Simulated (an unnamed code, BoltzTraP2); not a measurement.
## Carriers in BeAs2C (invented, chalcopyrite type)

Wanted: the gap, valleys, effective masses and constant-relaxation-time transport of BeAs2C (invented, chalcopyrite type).

Calculated with the unnamed code; DFT PBEsol, scalar-relativistic, plane waves, PAW.

### 1. The structure

It takes space group I-42d (No. 122, tetragonal). The conventional cell has a = 4.804 Å, b = 4.804 Å, c = 9.607 Å, α = 90.00°, β = 90.00°, γ = 90.00°. Nearest to Be lie 4 As at 2.08 Å. Nearest to C lie 4 As at 2.08 Å. Nearest to As lie 2 Be at 2.08 Å and 2 C at 2.08 Å. Farther neighbours are not listed.

### 2. A first look on a coarse mesh

A coarse mesh with broad smearing shows cheaply whether there is a gap and how far the cell is from rest. The later settings follow from it.

File input.yaml:

```yaml
crystal:
  lattice:
    - [-2.40178, 2.40178, 4.80355]
    - [2.40178, -2.40178, 4.80355]
    - [2.40178, 2.40178, -4.80355]
  atoms:
    - { symbol: Be, position: [0.0, 0.0, 0.0] }
    - { symbol: Be, position: [0.75, 0.25, 0.5] }
    - { symbol: C, position: [0.5, 0.5, 0.0] }
    - { symbol: C, position: [0.25, 0.75, 0.5] }
    - { symbol: As, position: [0.375, 0.875, 0.0] }
    - { symbol: As, position: [0.875, 0.375, 0.0] }
    - { symbol: As, position: [0.125, 0.125, 0.5] }
    - { symbol: As, position: [0.625, 0.625, 0.5] }
kpoints:
  mp_grid: { grid: [6, 6, 6] }
hamiltonian:
  xc: pbesol
scf:
  occupations: { method: gaussian, width: 0.1 }
output:
  forces: true
  stress: true
  eigenvalues: true
```

Launch:

```
> dft run input.yaml --threads 4 --pin off --max-ram 9216MiB --backend cpu --events-out ev --progress --plain --runs-dir out
```

Numbers of over 12 decimals in the logs are rounded to 6 here.

The program printed:

```text
Engine: dft, x86_64-unknown-linux-gnu
Pseudopotentials: kind: paw
Pseudopotential: Be, paw, valence charge 2, recommended cutoff 420 eV (normal), Be.paw
Pseudopotential: C, paw, valence charge 4, recommended cutoff 420 eV (normal), C.paw
Pseudopotential: As, paw, valence charge 15, recommended cutoff 420 eV (normal), As.paw
Functional definition: PBEsol
  exchange = pbesol_x
  correlation = pbesol_c
Crystal: 8 atoms, lattice volume = 110.838 Å³
Basis set: ecut = 420 eV, 2109 PW (Γ), exchange–correlation on 80×80×80 points (8 copies of the dense FFT grid, shifted against one another)
Bands: 44, of which v1, the nominal top of the filled ones, is band 36 counted from 1 (35 counted from 0)
Symmetry: 8 space group operations
Space group: I-42d (ITA 122), of the structure as read, at distance tolerance 4.8e-5 Å
k-points: 30 of 216 (time reversal used)
Non-local potential: Be, projectors of the file, l = 0: 2, l = 1: 2, l = 2: 1
Non-local potential: C, projectors of the file, l = 0: 2, l = 1: 2, l = 2: 1
Non-local potential: As, projectors of the file, l = 0: 2, l = 1: 2, l = 2: 3, l = 3: 1
PAW form: soft (Blöchl's): semilocal exchange-correlation on the pseudo side does not see the compensation charge
PAW frozen core: Be, regenerated for the run's functional, and the local potential with it (the file was generated under x = pbe(κ = 0.804, μ = 0.219515), c = pbe(β = 0.066725))
PAW frozen core: C, regenerated for the run's functional, and the local potential with it (the file was generated under x = pbe(κ = 0.804, μ = 0.219515), c = pbe(β = 0.066725))
PAW frozen core: As, regenerated for the run's functional, and the local potential with it (the file was generated under x = pbe(κ = 0.804, μ = 0.219515), c = pbe(β = 0.066725))
PAW one-centre angular grid: Be, 110 points (default); XC on 64 Gauss nodes
PAW one-centre angular grid: C, 110 points (default); XC on 64 Gauss nodes
PAW one-centre angular grid: As, 590 points (default); XC on 64 Gauss nodes
Initial density: superposition of atomic densities (neutral atoms: chi_scale 0, normalization atom), corrected by the library's trained network
Initial wavefunctions: pseudopotential atomic-orbital guess
Functional: x = pbesol(κ = 0.804, μ = 0.123457), c = pbesol(β = 0.046)
SCF iter   1: F=—  HF=-19922.886325 eV  |F-HF|=—  |Δ(HF+E_count)|=         —  Δρ=7.41e-3  dr2=7.68e-2  ethr=1.77e-3  ⟨swp⟩=6.6  Hψ=5272  notcnv=0
preconditioner: auto → Resta (q_TF=auto, 2.539 Å⁻¹)  ε∞=4.9  [insulator: Δε(μ)=0.435 eV  Ē_g=10.083 eV  σ=0.100 eV  W_gap=1.00  n_scr=30 (ndim 8)  ℏωp=20.0 eV  f_vac=0.002  D(μ)=0.00/eV (n_scr^D=0)  ε∞_Penn≈4.9]
SCF iter   2: F=—  HF=-19922.865435 eV  |F-HF|=—  |Δ(HF+E_count)|=   2.09e-2  Δρ=2.29e-3  dr2=7.23e-3  ethr=1.07e-4  ⟨swp⟩=2.1  Hψ=1818  notcnv=0  defer=6
SCF iter   3: F=—  HF=-19922.864035 eV  |F-HF|=—  |Δ(HF+E_count)|=   1.40e-3  Δρ=1.16e-3  dr2=1.95e-3  ethr=1.00e-5  ⟨swp⟩=2.0  Hψ=2330  notcnv=0  defer=3
automatic band count: iteration 3 solves 43 bands in place of 44: the levels show a gap, and the empty bands left out lie too high to hold charge; the band table lists the bands solved (type scf.n_extra_bands for more)
SCF iter   4: F=—  HF=-19922.863814 eV  |F-HF|=—  |Δ(HF+E_count)|=   2.22e-4  Δρ=3.05e-4  dr2=1.46e-4  ethr=2.71e-6  ⟨swp⟩=3.0  Hψ=2329  notcnv=0  defer=3
SCF iter   5: F=—  HF=-19922.863754 eV  |F-HF|=—  |Δ(HF+E_count)|=   5.95e-5  Δρ=1.25e-4  dr2=1.39e-5  ethr=2.03e-7  ⟨swp⟩=2.0  Hψ=2329  notcnv=0  defer=3
SCF iter   6: F=—  HF=-19922.863766 eV  |F-HF|=—  |Δ(HF+E_count)|=   1.24e-5  Δρ=2.38e-5  dr2=6.51e-7  ethr=1.93e-8  ⟨swp⟩=2.0  Hψ=1729  notcnv=0  defer=3
SCF iter   7: F=-19922.863766 eV  HF=-19922.863766 eV  |F-HF|=1.08e-8  |Δ(HF+E_count)|=   1.56e-7  Δρ=4.38e-6  dr2=3.01e-8  ethr=1.39e-10  ⟨swp⟩=8.2  Hψ=5027  notcnv=0
SCF 1 converged in 7 iterations: F = -19922.863766 eV  dr2 = 3.01e-8
  greatest PAW one-centre occupation: 0.999 electrons in one spin orbital (limit 2), on the As atom at site 5 (counted from 0), in its partial waves of l = 2
SCF converged after 7 iterations
Free energy (F): -19922.863766 eV
Harris-Foulkes:  -19922.863766 eV  (|F-HF|=1.08e-8)
Internal energy: -19922.863764 eV  (E = F + TS)
E sigma→0 (E₀):  -19922.863765 eV
Entropy (-TS):   -0.000003 eV (-0.000 meV/atom)
Fermi energy:    10.694792 eV
--- Per-component energies (eV) ---
  E_band       = -886.739247
  E_kinetic    = 630.659094
  E_local      = -6949.255515  (includes V_loc(G=0)·N_el)
  E_nonlocal   = -2606.076261
  E_hartree    = 3805.982390
  E_xc         = -449.516096
  E_vxc        = -477.587352  (∫ρ·V_xc dr)
  E_paw        = -7479.771766  (= ΣΔE_a)
  E_vpaw       = 903.560693  (= ΣTr[D̂ρ^β])
  E_aug_tail   = 0.000031  (compensation charges beyond the density's cutoff)
  E_ewald      = -6878.812619
  E_core_change = 3.926978  (= ΣΔE_core)
  E_smearing   = -0.000003  (= −TS)
  E_closure    = -0.000000  (closes the sum)
  Σ components = -19922.863766   (vs F -19922.863766, Δ=0.00e0)
--- Forces (eV/Å), atoms counted from 1 ---
  atom   1  Be    -0.00000000     0.00000000     0.00000000
  atom   2  Be    -0.00000000    -0.00000000     0.00000000
  atom   3  C     -0.00000000     0.00000000     0.00000000
  atom   4  C     -0.00000000     0.00000000    -0.00000000
  atom   5  As    -2.15509392    -0.00000000     0.00000000
  atom   6  As     2.15509392     0.00000000    -0.00000000
  atom   7  As    -0.00000000     2.15509392     0.00000000
  atom   8  As    -0.00000000    -2.15509392    -0.00000000
  max |Σ_I F_I| component: 9.11e-18 eV/Å
--- Stress (GPa, compression-positive) ---
        2.216010       0.000000       0.000000
        0.000000       2.216010      -0.000000
        0.000000      -0.000000       1.140178
  P = ⅓ Tr σ = 1.8574 GPa (18.574 kbar)
--- Band table (eV; the first three rows and the last of 30) ---
  k-point 0: bands = [... 32 lower, 6.8773, 10.3785, 10.4501, 10.4501, 11.7560, 11.7733, 13.1748, 13.3915, ... 3 higher]
  k-point 1: bands = [... 32 lower, 7.2710, 8.7957, 9.3750, 10.3143, 11.9349, 13.1418, 13.3509, 13.6733, ... 3 higher]
  k-point 2: bands = [... 32 lower, 7.7258, 7.8690, 8.7897, 9.9306, 12.1422, 12.7054, 13.9313, 14.1614, ... 3 higher]
  k-point 29: bands = [... 32 lower, 7.7491, 7.7491, 8.6133, 8.6133, 10.9394, 10.9394, 12.0314, 12.0314, ... 3 higher]
```

It took 7.3 s on 4 threads of Intel Xeon Platinum 8259CL at 2.50GHz (Skylake/Cascade Lake), shared host; peak memory 0.51 GiB.

Numbers from this step:

* free energy: -19922.8638 eV
* pressure: 1.857 GPa
* energy per atom: -2490.3580 eV
* volume per atom: 13.85 Å³
* VBM k: 0, 0, 0
* CBM k: -0.5, -0.5, -0.5
* gap on the ground-state mesh: 0.4893 eV
* direct gap on the ground-state mesh: 1.306 eV

Force by atom:

```
atom  x (eV/Å)  y (eV/Å)  z (eV/Å)  size
 Be1      0.00      0.00      0.00  0.00
 Be2      0.00      0.00      0.00  0.00
  C3      0.00      0.00      0.00  0.00
  C4      0.00      0.00      0.00  0.00
 As5     -2.16      0.00      0.00  2.16
 As6      2.16      0.00      0.00  2.16
 As7      0.00      2.16      0.00  2.16
 As8      0.00     -2.16      0.00  2.16
```

The cell starts compressed (1.9 GPa), and the mesh shows a gap of 0.49 eV.

### 3. Rough relaxation

The start is far from rest, so a rough relaxation on the coarse mesh comes first.

input.yaml, as its differences from that of step 2:

```diff
@@ -24 +24,6 @@
   eigenvalues: true
+relax:
+  adjacent_minimum: "off"
+  f_tol: 0.05
+  max_steps: 80
+  cell: { stress_tol: 0.5 }
```

The program printed:

```text
[...]
Crystal: 8 atoms, lattice volume = 110.838 Å³
Basis set: ecut = 420 eV, 2109 PW (Γ), exchange–correlation on 80×80×80 points (8 copies of the dense FFT grid, shifted against one another)
Bands: 44, of which v1, the nominal top of the filled ones, is band 36 counted from 1 (35 counted from 0)
Symmetry: 8 space group operations
[...]
k-points: 30 of 216 (time reversal used)
[...]
SCF iter   1: F=—  HF=-19922.886326 eV  |F-HF|=—  |Δ(HF+E_count)|=         —  Δρ=7.41e-3  dr2=7.68e-2  ethr=1.77e-3  ⟨swp⟩=6.6  Hψ=5272  notcnv=0
[...]
SCF iter   7: F=-19922.863766 eV  HF=-19922.863766 eV  |F-HF|=1.09e-8  |Δ(HF+E_count)|=   1.57e-7  Δρ=4.39e-6  dr2=3.02e-8  ethr=1.39e-10  ⟨swp⟩=8.6  Hψ=5344  notcnv=0
SCF 1 converged in 7 iterations: F = -19922.863766 eV  dr2 = 3.02e-8
[...]
relax step   1: F+E_penalty+E_count = -19922.86376649 eV  Δ(F+E_penalty+E_count) = +0.000e0 eV  max|allowed force component| = 2.155e0 eV/Å  Δτ_max = 0.0000 Å  P = +1.857 GPa  Ω = 110.838 Å³  (7 SCF iters, dr2 threshold 1.00e-7 eV, accepted)
Crystal: 8 atoms, lattice volume = 112.014 Å³
Basis set: ecut = 420 eV, 2147 PW (Γ), exchange–correlation on 80×80×80 points (8 copies of the dense FFT grid, shifted against one another)
[...]
iter 1 solved again at ethr=2.16e-4 eV; its pass at ethr=3.10e-3 eV (dr2=1.56e-1 eV) is discarded
[...]
SCF iter   7: F=-19923.398020 eV  HF=-19923.398020 eV  |F-HF|=5.36e-9  |Δ(HF+E_count)|=   5.27e-7  Δρ=5.27e-6  dr2=2.82e-8  ethr=1.11e-9  ⟨swp⟩=5.8  Hψ=5183  notcnv=0
SCF 2 converged in 7 iterations: F = -19923.398020 eV  dr2 = 2.82e-8
[...]
relax step   2: F+E_penalty+E_count = -19923.39802038 eV  Δ(F+E_penalty+E_count) = -5.343e-1 eV  max|allowed force component| = 6.098e-1 eV/Å  Δτ_max = 0.0930 Å  P = +0.885 GPa  Ω = 112.014 Å³  energy of the carried Pulay correction = -7.967e-4 eV  (7 SCF iters, dr2 threshold 8.00e-7 eV, accepted)
Crystal: 8 atoms, lattice volume = 112.903 Å³
Basis set: ecut = 420 eV, 2179 PW (Γ), exchange–correlation on 80×80×80 points (8 copies of the dense FFT grid, shifted against one another)
[...]
SCF iter   6: F=-19923.455258 eV  HF=-19923.455258 eV  |F-HF|=3.66e-8  |Δ(HF+E_count)|=   2.20e-6  Δρ=2.45e-5  dr2=5.56e-7  ethr=1.11e-9  ⟨swp⟩=4.3  Hψ=6728  notcnv=0
SCF 3 converged in 6 iterations: F = -19923.455258 eV  dr2 = 5.56e-7
[...]
relax step   3: F+E_penalty+E_count = -19923.45525764 eV  Δ(F+E_penalty+E_count) = -5.724e-2 eV  max|allowed force component| = 1.350e-2 eV/Å  Δτ_max = 0.0419 Å  P = +0.453 GPa  Ω = 112.903 Å³  energy of the carried Pulay correction = -1.394e-3 eV  (6 SCF iters, dr2 threshold 8.00e-7 eV, accepted)
[...]
relax step   4: F+E_penalty+E_count = -19923.46106296 eV  Δ(F+E_penalty+E_count) = -5.805e-3 eV  max|allowed force component| = 3.331e-2 eV/Å  Δτ_max = 0.0006 Å  P = -0.052 GPa  Ω = 113.414 Å³  energy of the carried Pulay correction = -1.735e-3 eV  (4 SCF iters, dr2 threshold 8.00e-7 eV, accepted)
[...]
SCF iter   4: F=-19923.463485 eV  HF=-19923.463485 eV  |F-HF|=2.84e-9  |Δ(HF+E_count)|=   1.90e-7  Δρ=1.83e-6  dr2=3.53e-9  ethr=1.11e-11  ⟨swp⟩=3.4  Hψ=5290  notcnv=0
SCF 5 converged in 4 iterations: F = -19923.463485 eV  dr2 = 3.53e-9
relax step   5: F+E_penalty+E_count = -19923.46348525 eV  Δ(F+E_penalty+E_count) = -2.422e-3 eV  max|allowed force component| = 3.306e-2 eV/Å  Δτ_max = 0.0000 Å  P = -0.019 GPa  Ω = 113.414 Å³  stress off target by 2.48e-1 GPa  SCF on the basis re-selected at this cell (its energy is not comparable with the rows above)  (4 SCF iters)
basis re-selected at this cell: Δ(F+E_penalty+E_count) = -2.422e-3 eV, ΔP = +0.033 GPa vs the last step (what re-selecting the basis moved, of the pressure what is left beyond the Pulay correction that the steps carried, after the strain that the cell walked since its last selection, with what the two solves' SCF thresholds leave and, on support functions, any second-order correction that the steps lacked; it is no m [...]
SCF converged after 4 iterations
Free energy (F): -19923.463485 eV
[...]
Internal energy: -19923.463485 eV  (E = F + TS)
E sigma→0 (E₀):  -19923.463485 eV
Fermi energy:    10.561830 eV
[...]
--- Forces (eV/Å), atoms counted from 1 ---
  atom   1  Be    -0.00000000     0.00000000     0.00000000
  atom   2  Be    -0.00000000    -0.00000000     0.00000000
  atom   3  C     -0.00000000     0.00000000     0.00000000
  atom   4  C     -0.00000000    -0.00000000     0.00000000
  atom   5  As     0.03306174    -0.00000000     0.00000000
  atom   6  As    -0.03306174    -0.00000000    -0.00000000
  atom   7  As    -0.00000000    -0.03306174     0.00000000
  atom   8  As    -0.00000000     0.03306174    -0.00000000
  max |Σ_I F_I| component: 4.86e-17 eV/Å
--- Stress (GPa, compression-positive) ---
        0.096111       0.000000       0.000000
        0.000000       0.096111      -0.000000
        0.000000      -0.000000      -0.248142
  P = ⅓ Tr σ = -0.0186 GPa (-0.186 kbar)
--- Band table (eV; the first three rows and the last of 30) ---
  k-point 0: bands = [... 32 lower, 6.8569, 10.0093, 10.0093, 10.0697, 11.2367, 11.9871, 12.8399, 13.1865, ... 4 higher]
  k-point 1: bands = [... 32 lower, 7.1266, 8.5725, 9.2273, 9.8722, 11.7059, 12.9741, 13.1876, 13.4174, ... 4 higher]
  k-point 2: bands = [... 32 lower, 7.5384, 7.7279, 8.8040, 9.5797, 11.9970, 12.6421, 13.6549, 13.9608, ... 4 higher]
  k-point 29: bands = [... 32 lower, 7.3586, 7.3586, 8.6771, 8.6771, 11.0608, 11.0608, 11.9391, 11.9391, ... 4 higher]
--- Relaxed structure (4 steps of the walk, 4 accepted, 1 SCFs on fresh bases) ---
  F+E_penalty+E_count = -19923.46348525 eV   max|allowed force component| = 3.306e-2 eV/Å   (the final SCF, on the basis selected at the relaxed cell)
  cell:  # Å, volume = 113.4145 Å³
    - [-2.446757, 2.446757, 4.736164]
    - [2.446757, -2.446757, 4.736164]
    - [2.446757, 2.446757, -4.736164]
  atoms:
    - { symbol: Be, position: [3.583115332838003e-19, 3.6395423459535674e-19, 7.222657678791572e-19] }
    - { symbol: Be, position: [0.750000, 0.25, 0.500000] }
    - { symbol: C, position: [0.500000, 0.500000, 7.222657678791589e-19] }
    - { symbol: C, position: [0.25, 0.750000, 0.500000] }
    - { symbol: As, position: [0.375000, 0.846784, -0.028216] }
    - { symbol: As, position: [0.875, 0.403216, 0.028216] }
    - { symbol: As, position: [0.153216, 0.125000, 0.528216] }
    - { symbol: As, position: [0.596784, 0.625, 0.471784] }
```

Wall time 17 s (4 threads); peak memory 0.56 GiB.

Relaxation path:

```csv
step,energy less that of the first step (eV),largest force component (eV/Å),pressure (GPa),volume (Å³)
1,0.0000,2.1551,1.86,110.84
2,-0.5343,0.6098,0.88,112.01
3,-0.5915,0.0135,0.45,112.90
4,-0.5973,0.0333,-0.05,113.41
5*,-0.5997,0.0331,-0.02,113.41
```

Relaxation steps marked * repeat the geometry before them on a plane-wave basis chosen anew for their cell, so energy and pressure can jump there.

The run keeps the 8 symmetry operations that it works with, so distortions that break them were not tested.

```csv
"conventional cell, symmetrised",before,after,change
a (Å),4.804,4.894,+1.9 %
b (Å),4.804,4.894,+1.9 %
c (Å),9.607,9.472,-1.4 %
volume (Å³/atom),13.85,14.18,+2.3 %
```

The atoms that moved most (Å, as changes of fractional coordinates times the final cell):

```
atom      dx      dy     dz  length
 As7   0.000   0.138  0.000   0.138
 As6   0.138   0.000  0.000   0.138
 As8   0.000  -0.138  0.000   0.138
 As5  -0.138   0.000  0.000   0.138
```

Final coordinates:

```cif
data_structure
_symmetry_space_group_name_H-M 'P 1'
_symmetry_Int_Tables_number 1
_cell_length_a 5.8655
_cell_length_b 5.8655
_cell_length_c 5.8655
_cell_angle_alpha 130.692
_cell_angle_beta 130.692
_cell_angle_gamma 72.304
_cell_volume 113.41
loop_
_atom_site_label
_atom_site_type_symbol
_atom_site_fract_x
_atom_site_fract_y
_atom_site_fract_z
_atom_site_occupancy
Be1 Be 0.00000 0.00000 0.00000 1
Be2 Be 0.75000 0.25000 0.50000 1
C3 C 0.50000 0.50000 0.00000 1
C4 C 0.25000 0.75000 0.50000 1
As5 As 0.37500 0.84678 0.97178 1
As6 As 0.87500 0.40322 0.02822 1
As7 As 0.15322 0.12500 0.52822 1
As8 As 0.59678 0.62500 0.47178 1
```

This step gave:

```yaml
free_energy: -19923.4635 eV
pressure: -0.01864 GPa
energy_per_atom: -2490.4329 eV
volume_per_atom: 14.18 Å³
gap_on_the_ground_state_mesh: 0.9911 eV
direct_gap_on_the_ground_state_mesh: 1.167 eV
```

The relaxation ends with a largest force component of 0.033 eV/Å and a pressure of -0.02 GPa.

### 4. Relaxing the structure

Band edges move by tens of meV for each per cent of volume, so cell and ions are relaxed before anything is read from the bands.

File input.yaml:

```yaml
crystal:
  lattice:
    - [-2.4467571125, 2.4467571125, 4.7361642822]
    - [2.4467571125, -2.4467571125, 4.7361642822]
    - [2.4467571125, 2.4467571125, -4.7361642822]
  atoms:
    - { symbol: Be, position: [0.0, 0.0, 0.0] }
    - { symbol: Be, position: [0.75, 0.25, 0.5] }
    - { symbol: C, position: [0.5, 0.5, 0.0] }
    - { symbol: C, position: [0.25, 0.75, 0.5] }
    - { symbol: As, position: [0.375, 0.8467840373, -0.0282159627] }
    - { symbol: As, position: [0.875, 0.4032159627, 0.0282159627] }
    - { symbol: As, position: [0.1532159627, 0.125, 0.5282159627] }
    - { symbol: As, position: [0.5967840373, 0.625, 0.4717840373] }
kpoints:
  mp_grid: { grid: [8, 8, 8] }
hamiltonian:
  xc: pbesol
scf:
  occupations: { method: gaussian, width: 0.02 }
output:
  forces: true
  stress: true
  eigenvalues: true
relax:
  adjacent_minimum: "off"
  f_tol: 0.005
  max_steps: 80
  cell: { stress_tol: 0.05 }
```

The program printed:

```text
[...]
Crystal: 8 atoms, lattice volume = 113.414 Å³
Basis set: ecut = 420 eV, 2195 PW (Γ), exchange–correlation on 80×80×80 points (8 copies of the dense FFT grid, shifted against one another)
Bands: 44, of which v1, the nominal top of the filled ones, is band 36 counted from 1 (35 counted from 0)
Symmetry: 8 space group operations
[...]
k-points: 59 of 512 (time reversal used)
[...]
- [2.448390, 2.448390, -4.728182]
  atoms:
    - { symbol: Be, position: [0, 0, 0] }
    - { symbol: Be, position: [0.750000, 0.25, 0.500000] }
    - { symbol: C, position: [0.500000, 0.500000, 0] }
    - { symbol: C, position: [0.25, 0.750000, 0.500000] }
    - { symbol: As, position: [0.375, 0.847062, -0.027938] }
    - { symbol: As, position: [0.875, 0.402938, 0.027938] }
    - { symbol: As, position: [0.152938, 0.125000, 0.527938] }
    - { symbol: As, position: [0.597062, 0.625, 0.472062] }
[key lines of the parts left out:]
SCF converged after 4 iterations
Free energy (F): -19923.464182 eV
Fermi energy:    10.574138 eV
P = ⅓ Tr σ = -0.0008 GPa (-0.008 kbar)
```

Run time: 23 s. Hardware: 4 threads; peak memory 0.65 GiB.

The steps of the relaxation:

| step | energy less that of the first step (eV) | largest force component (eV/Å) | pressure (GPa) | volume (Å³) |
| --- | --- | --- | --- | --- |
| 1 | 0.0000 | 0.0330 | -0.02 | 113.41 |
| 2 | -0.0002 | 0.0077 | 0.01 | 113.36 |
| 3 | -0.0003 | 0.0039 | 0.00 | 113.37 |
| 4* | -0.0003 | 0.0038 | 0.00 | 113.37 |

Relaxation steps marked * repeat the geometry before them on a plane-wave basis chosen anew for their cell, so energy and pressure can jump there.

Forces are held to the 8 operations that the run works with; a distortion that breaks them can't arise in this run.

```csv
"conventional cell, symmetrised",before,after,change
a (Å),4.894,4.897,+0.1 %
b (Å),4.894,4.897,+0.1 %
c (Å),9.472,9.456,-0.2 %
volume (Å³/atom),14.18,14.17,-0.0 %
```

This step gave:

```yaml
free_energy: -19923.4642 eV
pressure: -8.11e-4 GPa
energy_per_atom: -2490.4330 eV
volume_per_atom: 14.17 Å³
gap_on_the_ground_state_mesh: 0.9703 eV
direct_gap_on_the_ground_state_mesh: 1.137 eV
```

[end of part 1 of 3]

[Launcher and loader lines and one remark on files are left out of these logs.]

[Logs are printed without paths, hosts, clocks, repeated set-up lines and the standing remarks that a program may print on its own settings, such as how far it seeks lower states.]

[Hosts, paths, dates, database ids (printed as entryN), source tags and the programs' standing remarks are cut or masked in the printed files.]
